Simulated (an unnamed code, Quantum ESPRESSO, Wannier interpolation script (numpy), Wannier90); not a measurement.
# Do two codes agree on the Hall response of 1T BiSCl monolayer?, part 2 of 2

The same cell of 1T BiSCl monolayer goes through two programs. Which numbers are robust?

unnamed code, and Quantum ESPRESSO with Wannier90; PBE, plane waves, spinors with spin–orbit coupling; Wannier interpolation.

So far. Step 7 (Interpolation on dense meshes): On the meshes from coarse to fine the spin Hall component z:xy at 300 K reads -0.013, -0.014 and -0.014 (hbar/e) e²/h. The value is small. Step 8 (Self-consistent run, Quantum ESPRESSO): The run, held to time reversal, converged; its Fermi energy lies at -1.81 eV on this program's zero.

## 9. Non-self-consistent run

Level of this step: PBE plane-wave DFT on spinors with spin-orbit coupling, PseudoDojo norm-conserving fully relativistic potentials (Quantum ESPRESSO).

This interface needs every point of a uniform mesh, without symmetry, and many empty states for the outer window.

File nscf.in:

```
&control
  calculation = 'nscf', prefix = 'w', outdir = './tmp', pseudo_dir = './pseudo', verbosity = 'low'
/
&system
  ibrav = 0, nat = 3, ntyp = 3
  ecutwfc = 56
  occupations = 'smearing', smearing = 'fd', degauss = 0.003675
  nbnd = 91
  noncolin = .true., lspinorb = .true.
  nosym = .true., noinv = .true.
/
&electrons
  conv_thr = 1e-09, mixing_beta = 0.4, mixing_mode = 'plain', electron_maxstep = 100, diago_full_acc = .true.
/
CELL_PARAMETERS angstrom
 4.06806011 0.00000000 0.00000000
 -2.03403006 3.52304340 0.00000000
 0.00000000 0.00000000 15.90000000
ATOMIC_SPECIES
 Bi 1.0 Bi.upf
 S 1.0 S.upf
 Cl 1.0 Cl.upf
ATOMIC_POSITIONS crystal
 Bi -0.00000000 0.00000000 0.50715044
 S 0.33333333 0.66666667 0.59654711
 Cl 0.66666667 0.33333333 0.39630245
K_POINTS crystal
16
 0.0000000000 0.0000000000 0.0000000000 0.06250000
 0.0000000000 0.2500000000 0.0000000000 0.06250000
 0.0000000000 0.5000000000 0.0000000000 0.06250000
 ... (the rest of the uniform mesh)
```

Launch:

```console
$ OMP_NUM_THREADS=1 mpirun -n 4 pw.x -nk 4 -in nscf.in > nscf.out
```

Output:

```text
[excerpt: banner, timings and solver notes left out]
[banner, memory and clock lines left out]
     bravais-lattice index     =            0
     lattice parameter (alat)  =       7.6875  a.u.
     unit-cell volume          =    1537.7973 (a.u.)^3
     number of atoms/cell      =            3
     number of atomic types    =            3
     number of electrons       =        28.00
     number of Kohn-Sham states=           91
     kinetic-energy cutoff     =      56.0000  Ry
     charge density cutoff     =     224.0000  Ry
[...]
9.9549   9.9680  10.2252  10.2305  10.5810  10.6013  10.6964  10.7069
    10.7686  10.7994  11.2777  11.2922  11.6095  11.6221  11.9778  12.0106
    12.1360  12.1990  12.5415  12.5776  12.6883  12.7758  12.8341  12.9123
    13.7093  13.7273  14.1673  14.2558  14.3316  14.3497  14.8118  14.8334
    15.3703  15.4409  15.5777
     the Fermi energy is    -1.8660 ev
     (compare with:    -1.8091 eV, computed in scf)
     XML data file, pseudopotentials, collected wavefunctions
```

## 10. The interface to Wannier90

Overlaps between neighbouring points give spreads and the position operator; the spin matrices serve the spin current.

File pw2wan.in:

```
&inputpp
  outdir = './tmp', prefix = 'w', seedname = 'w'
  write_mmn = .true., write_amn = .true., write_spn = .true., spn_formatted = .true.
/
```

Launch:

```console
$ OMP_NUM_THREADS=1 mpirun -n 4 pw2wannier90.x -in pw2wan.in > pw2wannier90.out
```

Output:

```text
[excerpt: banner, timings and solver notes left out]
[banner, memory and clock lines left out]
     Reading nscf_save data
     ./tmp/w.save/
     IMPORTANT: XC functional enforced from input :
     Exchange-correlation= PBE
                           (   1   4   3   4   0   0   0)
     Any further DFT definition will be discarded
     Please, verify this is what you really want
     Reading collected, re-writing distributed wavefunctions
      Spin CASE ( non-collinear )
  Wannier mode is: standalone
  -----------------
  *** Reading nnkp
  -----------------
[...]
0.000000    0.000000    1.982194  1  1  1    1.000000
[... cut ...]
  *** Compute  A projections
  Number of local k points =       16
  AMN calculated
  ---------------
  *** Compute  M
  ---------------
  Number of local k points =       16
  MMN calculated
  ------------------
  *** Compute  Spin
  ------------------
  Number of local k points =       16
  SPIN calculated
  *** Orbital terms are not computed
  *** SHC terms are not computed
  ----------------
  *** Write bands
  ----------------
  *** Plot info is not printed
  *** Parity info is not printed
  ------------
  *** Stop pp
  ------------
     Internal routines:
     Internal routines:
```

## 11. Wannier90

The subspace is chosen for smoothness across the zone with the frozen states kept; with no localisation steps the functions are the projections of the trial orbitals on that subspace.

File w.win:

```
num_wann = 24
num_bands = 81
exclude_bands = 1-10
dis_win_max = 15.08
dis_froz_max = 1.44
dis_num_iter = 100
dis_conv_tol = 1e-7
dis_mix_ratio = 0.8
num_iter = 0
conv_tol = 1e-6
conv_window = 4
num_print_cycles = 50
guiding_centres = true
spinors = true
spn_formatted = true
write_u_matrices = true
begin projections
f=-0.000000,0.000000,0.507150:s;p
f=0.333333,0.666667,0.596547:s;p
f=0.666667,0.333333,0.396302:s;p
end projections
begin unit_cell_cart
ang
 4.06806011 0.00000000 0.00000000
 -2.03403006 3.52304340 0.00000000
 0.00000000 0.00000000 15.90000000
end unit_cell_cart
begin atoms_frac
Bi -0.00000000 0.00000000 0.50715044
S 0.33333333 0.66666667 0.59654711
Cl 0.66666667 0.33333333 0.39630245
end atoms_frac
mp_grid = 4 4 1
begin kpoints
 0.0000000000 0.0000000000 0.0000000000
 0.0000000000 0.2500000000 0.0000000000
 0.0000000000 0.5000000000 0.0000000000
 ... (the rest of the uniform mesh)
end kpoints
```

Launch:

```console
$ OMP_NUM_THREADS=1 mpirun -n 4 wannier90.x w > wannier90.out
```

Output:

```text
[excerpt: banners, tables of k-points and intermediate centres left out]
                                    SYSTEM
                                    ------
                              Lattice Vectors (Ang)
                    a_1     4.068060   0.000000   0.000000
                    a_2    -2.034030   3.523043   0.000000
                    a_3     0.000000   0.000000  15.900000
                   Unit Cell Volume:     227.87804  (Ang^3)
                        Reciprocal-Space Vectors (Ang^-1)
                    b_1     1.544516   0.891727  -0.000000
[...]
 All done: wannier90 exiting
```

This step gave:

```
gauge-invariant spread : 24.60 Å²
diagonal spread        : 0.01686 Å²
off-diagonal spread    : 12.02 Å²
total spread           : 36.63 Å²
```

Interpolated by postw90 (geninterp) along a path through the zone, the model misses the run's bands near the Fermi energy by 13 meV r.m.s. (44 meV at most).

## 12. Sums over the zone

The same sums are made on Wannier90's model.

A script takes Wannier90's subspace and gauge as they are, with no iterations of its own, and reads the exact spin matrices. Pairs of states closer than 0.02 eV are damped in the spin and orbital sums (the key broadening serves the optics alone). Meshes are rounded to multiples of the Wannier mesh, and the results are averaged over the point group, which imposes its zeros and equalities. The cell holds 15.9 Å along the normal, vacuum included. Logs give S/cm of that cell; tables and results give the sheet's conductance, and components with a current or field along the normal have no meaning.

File berry.in:

```
seed = w
model = wannier90
reduce_mesh = true
fermi_energy = -1.86144
temperature = 300
threads = 4
meshes = 48 48 1  100 100 1  148 148 1
outer_window = -16.9 15.08
frozen_window = -16.9 1.44
broadening = 0.05
plane = -0.5 -0.5 -0.0  1 0 0  0 1 0
plane_points = 61
```

Launch:

```console
$ python berry.py berry.in
```

Output:

```text
Wannier interpolation of Berry-phase quantities

 bands 81, functions 24, k-points 16 (4 4 1), neighbours 8
 states in the outer window: 68 to 80; frozen: 20 to 22
 subspace: Omega_I = 24.6005 A^2 [...]; least singular value of the projections 5.95e-01; [...]; share on the trial orbitals 0.9688
 total spread 36.6336 A^2
   n      centre (A)                     spread (A^2)
   1    0.0000    0.0000    8.0670     1.4364
   2    0.0000    0.0000    8.0670     1.4364
   3    0.0000    0.0000    8.1201     2.4861
   4    0.0000    0.0000    8.1201     2.4861
   5    0.0000    0.0593    8.0817     2.4089
   6    0.0000    0.0593    8.0817     2.4089
[...]
sums are averaged over 12 operations of the point group (6 with time reversal)
 model ready after 0 s

 anomalous Hall conductivity at the Fermi level (S/cm)
   mesh            T = 0: yz          zx          xy    |  T: yz          zx          xy       seconds   points summed
   48   48    1          0.0         0.0         0.0  |         0.0         0.0         0.0       0.6      2304
  100  100    1          0.0         0.0         0.0  |         0.0         0.0         0.0       0.3      1040
  148  148    1          0.0         0.0         0.0  |         0.0         0.0         0.0       0.6      2128
 mesh 48 48 1: spin Hall z:xy x:yz y:zx       4.7       3.5       5.0; orbital      35.9      33.5      54.0; Nernst   0.000   0.000   0.000
 mesh 100 100 1: spin Hall z:xy x:yz y:zx       4.7       3.5       5.0; orbital      35.9      33.5      54.0; Nernst   0.000   0.000   0.000
 mesh 148 148 1: spin Hall z:xy x:yz y:zx       4.7       3.5       5.0; orbital      35.9      33.5      54.0; Nernst   0.000   0.000   0.000
 largest part removed by the averaging on the shifted mesh 48 48 1 (noise of model and mesh): ahc 0, shc 0, ohc 0

 at the Fermi level, T = 300 K: states below 18.000, density of states 0.000 /eV a cell
[...]
plasma energies xx yy zz (eV):    0.000    0.000    0.000
[...]
spin Hall conductivity ((hbar/e) S/cm); rows current, columns field
   x         0.8        0.0        0.0
             0.0       -0.8        3.5
             0.0       -5.0        0.0
   y         0.0       -0.8       -3.5
            -0.8        0.0        0.0
             5.0        0.0        0.0
   z         0.0        4.7        0.0
            -4.7        0.0        0.0
             0.0        0.0        0.0
 orbital (atom-centred) Hall conductivity ((hbar/e) S/cm); rows current, columns field
   x         5.4        0.0        0.0
             0.0       -5.4       33.5
             0.0      -54.0        0.0
   y         0.0       -5.4      -33.5
            -5.4        0.0        0.0
            54.0        0.0        0.0
   z         0.0       35.9        0.0
           -35.9        0.0        0.0
             0.0        0.0        0.0
[...]
curvature map on 61 x 61 points: largest |Omega| x y z (A^2)        1.7        1.7        2.5

 done after 3 s
```

Wall time 3.5 s (4 threads); peak memory 0.12 GiB; 7.8 s of CPU time.

The model follows the run's bands within 2.15 eV of the Fermi energy to 13 meV r.m.s. and 44 meV at worst, inside the 50 and 400 meV that were set as limits.

On the meshes from coarse to fine the spin Hall component z:xy at 300 K reads 0.019, 0.019 and 0.019 (hbar/e) e²/h. The value is small.

## 13. The two chains compared

Potentials: norm-conserving in the unnamed code, norm-conserving in Quantum ESPRESSO (PseudoDojo in both, but not the same files for Bi). Cutoffs 720 and 761.9 eV, self-consistent meshes 6×6×1 and 6×6×1, smearing 0.05 and 0.05 eV.

| quantity | unnamed code | Quantum ESPRESSO |
| --- | --- | --- |
| spin Hall conductivity ((hbar/e) e²/h) | -0.014 | 0.019 |
| miss along the path near the Fermi energy, r.m.s. (eV) | 0.01299 | 0.0134 |

The runs together. Spin Hall conductivity against shift of the Fermi energy, zero at the neutral filling; values in (hbar/e) e²/h:

| shift of the Fermi energy (eV) | unnamed code | Quantum ESPRESSO |
| --- | --- | --- |
| -1.50 | 0.118 | 0.124 |
| -1.40 | 0.014 | 0.026 |
| -1.30 | -0.124 | -0.12 |
| -1.20 | -0.529 | -0.516 |
| -1.10 | -0.629 | -0.59 |
| -1.00 | -0.616 | -0.591 |
| -0.90 | -0.379 | -0.451 |
| -0.80 | -0.036 | -0.018 |
| -0.65 | 0.225 | 0.245 |
| -0.55 | 0.077 | 0.08 |
| -0.45 | -0.011 | 0.021 |
| -0.35 | -0.014 | 0.019 |
| -0.25 | -0.014 | 0.019 |
| -0.15 | -0.014 | 0.019 |
| -0.05 | -0.014 | 0.019 |
| 0.00 | -0.014 | 0.019 |
| 0.05 | -0.014 | 0.019 |
| 0.15 | -0.014 | 0.019 |
| 0.25 | -0.014 | 0.019 |
| 0.35 | -0.014 | 0.019 |
| 0.45 | -0.014 | 0.019 |
| 0.55 | -0.023 | 0.009 |
| 0.65 | -0.146 | -0.122 |
| 0.80 | -0.182 | -0.158 |
| 0.90 | -0.145 | -0.126 |
| 1.00 | -0.099 | -0.08 |
| 1.10 | -0.044 | -0.021 |
| 1.20 | 0.029 | 0.057 |
| 1.30 | 0.126 | 0.157 |
| 1.40 | 0.249 | 0.289 |
| 1.50 | 0.419 | 0.46 |

## 14. Outcome

```
spin Hall conductivity, unnamed           : -0.014 (hbar/e) e²/h
spin Hall conductivity, Quantum ESPRESSO  : 0.019 (hbar/e) e²/h
direct gap between filled and empty bands : open
Z₂ index of the sheet                     : 0
```

**Reading.** At the Fermi energy the spin Hall values are small in both programs, -0.014 and 0.019. The Z₂ index is 0: no edge states are protected by time reversal. Both models are summed by one script on like meshes, so this tests the states and the Wannier functions, not the sum. The spin operators differ too: projected for the unnamed code, exact for Quantum ESPRESSO. The orbital Hall values in the logs, 0.141 and 0.147, use the same shells but different trial orbitals. Only the intrinsic part is computed; wherever there are carriers, scattering adds side-jump and skew parts of either sign.

[Logs and program files are shortened in this print: banners, set-up blocks, solver, clock and traceback lines can be left out without a mark of their own.]

[Logs are printed without paths, hosts, clocks, repeated set-up lines and the standing remarks that a program may print on its own settings, such as how far it seeks lower states.]

[Hosts, paths, dates, database ids (printed as entryN), source tags and the programs' standing remarks are cut or masked in the printed files.]

[Where a cell is said to come from a database of computed structures, the database is the Materials Project.]

[Lattice constants of own cells that a recipe calls measured were typed without a cited source.]

[This study's Quantum ESPRESSO runs used version 7.5.]
